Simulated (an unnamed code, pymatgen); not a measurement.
# Simulating diffraction from Nb2TlSe4

Aim: the powder lines of Nb2TlSe4, from the structure by a short script. A made-up structure: cell and coordinates come from a PBE relaxation of a made-up starting structure.

Library: pymatgen 2026.9.24; kinematic powder neutron diffraction, constant wavelength, bound coherent scattering lengths of natural elements, Lorentz factor 1/(sin² θ cos θ), nuclear scattering alone.

## Run 1: neutrons of λ = 1.622 Å

File run.py:

```python
from pymatgen.analysis.diffraction.neutron import NDCalculator
from pymatgen.core import Lattice, Structure

s = Structure.from_spacegroup(
    "P3m1", Lattice.hexagonal(3.49625, 16.2488),
    ["Tl", "Nb", "Nb", "Se", "Se", "Se", "Se"],
    [[0, 0, 0.01533],
     [2/3, 1/3, 0.71731],
     [0, 0, 0.29383],
     [0, 0, 0.82],
     [2/3, 1/3, 0.19067],
     [2/3, 1/3, 0.39571],
     [0, 0, 0.61565]], tol=1e-3)
print(s.composition.formula, "|", len(s), "sites | density %.3f g/cm^3" % s.density)
calc = NDCalculator(wavelength=1.622)
pat = calc.get_pattern(s, two_theta_range=(10, 55))
print("2theta      d       I   hkl x multiplicity")
for tt, d, i, hkls in zip(pat.x, pat.d_hkls, pat.y, pat.hkls):
    if i >= 0.1:
        print("%7.3f %7.4f %7.2f  " % (tt, d, i) + " ".join("(" + " ".join(map(str, h["hkl"])) + ")x%d" % h["multiplicity"] for h in hkls))
```

```console
$ python run.py
```

```text
Nb2 Tl1 Se4 | 7 sites | density 6.816 g/cm^3
2theta      d       I   hkl x multiplicity
 11.458  8.1244   24.66  (0 0 0 2)x2
 17.223  5.4163    9.18  (0 0 0 3)x2
 23.032  4.0622    0.23  (0 0 0 4)x2
 28.903  3.2498   17.83  (0 0 0 5)x2
 31.072  3.0278   61.35  (1 0 -1 0)x6
 31.621  2.9766   20.75  (1 0 -1 1)x12
 33.219  2.8372   12.41  (1 0 -1 2)x12
 34.851  2.7081    2.22  (0 0 0 6)x2
 35.740  2.6429   36.85  (1 0 -1 3)x12
 39.032  2.4277  100.00  (1 0 -1 4)x12
 40.899  2.3213    3.81  (0 0 0 7)x2
 42.949  2.2153   41.98  (1 0 -1 5)x12
 47.068  2.0311    0.25  (0 0 0 8)x2
 47.378  2.0185   69.25  (1 0 -1 6)x12
 52.238  1.8422    8.00  (1 0 -1 7)x12
 53.385  1.8054    7.81  (0 0 0 9)x2
```

Time and hardware: 1.4 s on 4 threads of Arm Neoverse V2 (shared host), peak memory 0.17 GiB.

16 lines are printed; the strongest is 104 at 39.03° (d = 2.428 Å).

## Run 2: neutrons of λ = 1.622 Å

Changes to run.py:

```diff
@@ -6 +6 @@
-    ["Tl", "Nb", "Nb", "Se", "Se", "Se", "Se"],
+    ["Tl", {"Nb": 0.8}, "Nb", "Se", "Se", "Se", "Se"],
```

```console
$ python run.py
```

```text
Nb1.8 Tl1 Se4 | 7 sites | density 6.636 g/cm^3
2theta      d       I   hkl x multiplicity
 11.458  8.1244   20.55  (0 0 0 2)x2
 17.223  5.4163    7.87  (0 0 0 3)x2
 23.032  4.0622    0.50  (0 0 0 4)x2
 28.903  3.2498   20.85  (0 0 0 5)x2
 31.072  3.0278   63.02  (1 0 -1 0)x6
 31.621  2.9766   24.83  (1 0 -1 1)x12
 33.219  2.8372    9.75  (1 0 -1 2)x12
 34.851  2.7081    2.27  (0 0 0 6)x2
 35.740  2.6429   36.32  (1 0 -1 3)x12
 39.032  2.4277  100.00  (1 0 -1 4)x12
 40.899  2.3213    3.37  (0 0 0 7)x2
 42.949  2.2153   42.98  (1 0 -1 5)x12
 47.068  2.0311    0.42  (0 0 0 8)x2
 47.378  2.0185   67.24  (1 0 -1 6)x12
 52.238  1.8422    8.82  (1 0 -1 7)x12
 53.385  1.8054    7.48  (0 0 0 9)x2
```

Run time: 1.2 s on 4 threads of Arm Neoverse V2 (shared host), peak memory 0.17 GiB.

16 lines are printed; the strongest is 104 at 39.03° (d = 2.428 Å), with vacancies on the Nb site 2, x = 0.2.

**Reading.** The cell of run 1 is trigonal, P3m1. In the true structure no condition holds for general hkl: the lattice is primitive. The space group sets no further condition on zones or rows. Absences alone leave P3, P-3, P312, P321, P3m1, P31m, P-31m, P-3m1, P6, P-6, P6/m, P622, P6mm, P-6m2, P-62m and P6/mmm; intensities must choose among them. pymatgen writes hexagonal indices with four numbers and prints one member of each family of equal d, which need not be the member that the centring allows; its multiplicities count absent members too.

[Logs are printed without paths, hosts, clocks, repeated set-up lines and the standing remarks that a program may print on its own settings, such as how far it seeks lower states.]

[A formula made up here can match a known compound.]
